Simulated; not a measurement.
Computed results, one entry a study.

```
Simulated STM of Pb(111)-(2x2)-C, fcc site
1.0
     7.00036    0.00000    0.00000
     3.50018    6.06249    0.00000
     0.00000    0.00000   26.59433
Pb C
16 1
Direct
  0.00000 0.00000 0.31962
  0.00000 0.50000 0.31962
  0.50000 0.00000 0.31962
  0.50000 0.50000 0.31962
  0.16667 0.16667 0.42708
  0.16667 0.66667 0.42708
  0.66667 0.16667 0.42708
  0.66667 0.66667 0.42708
  0.33520 0.33520 0.53636
  0.33520 0.82959 0.53636
  0.82959 0.33520 0.53636
  0.83333 0.83333 0.53235
  0.00018 0.00018 0.64757
  0.00018 0.49964 0.64757
  0.49964 0.00018 0.64757
  0.50000 0.50000 0.63851
  0.16667 0.16667 0.68638
# method: plane-wave DFT, PBE-D3(BJ), built-in PAW; Tersoff-Hamann images (and 1 further level or step)
# program: unnamed code
# settings of one run: cutoff 420 eV, 12×12×1 k-mesh, Fermi-Dirac occupations, smearing width 0.05 eV, surface Pb(111)-(2x2)-C, fcc site, biases (-0.3, -1, -2, 0.3, 1, 2) V, heights (3.5) Å, PAW set soft 2
# cost: 4 runs, 7.5 min in all on 4 threads of Arm Neoverse V1, shared host (the runs of this entry)
# notes: The program’s warnings: xc potential rough in thin density. The in-plane cell was held at the value typed in, not relaxed. Spin-orbit coupling is left out, which matters for the bands of elements this heavy.
# work function: 4.60 eV
# filled states, sample bias -0.3 V, setpoint the mean density at 3.5 Å: corrugation 1.6 Å, highest over C
# filled states, sample bias -1 V, setpoint the mean density at 3.5 Å: corrugation 0.89 Å, highest over C
# filled states, sample bias -2 V, setpoint the mean density at 3.5 Å: corrugation 0.86 Å, highest over C
# empty states, sample bias +0.3 V, setpoint the mean density at 3.5 Å: corrugation 0.78 Å, highest over C
# empty states, sample bias +1 V, setpoint the mean density at 3.5 Å: corrugation 0.39 Å, highest over C
# empty states, sample bias +2 V, setpoint the mean density at 3.5 Å: corrugation 0.27 Å, highest 2.0 Å off the nearest upper atom (Pb)
```

[Logs are printed without paths, hosts, clocks, repeated set-up lines and the standing remarks that a program may print on its own settings, such as how far it seeks lower states.]

[Hosts, paths, dates, database ids (printed as entryN), source tags and the programs' standing remarks are cut or masked in the printed files.]
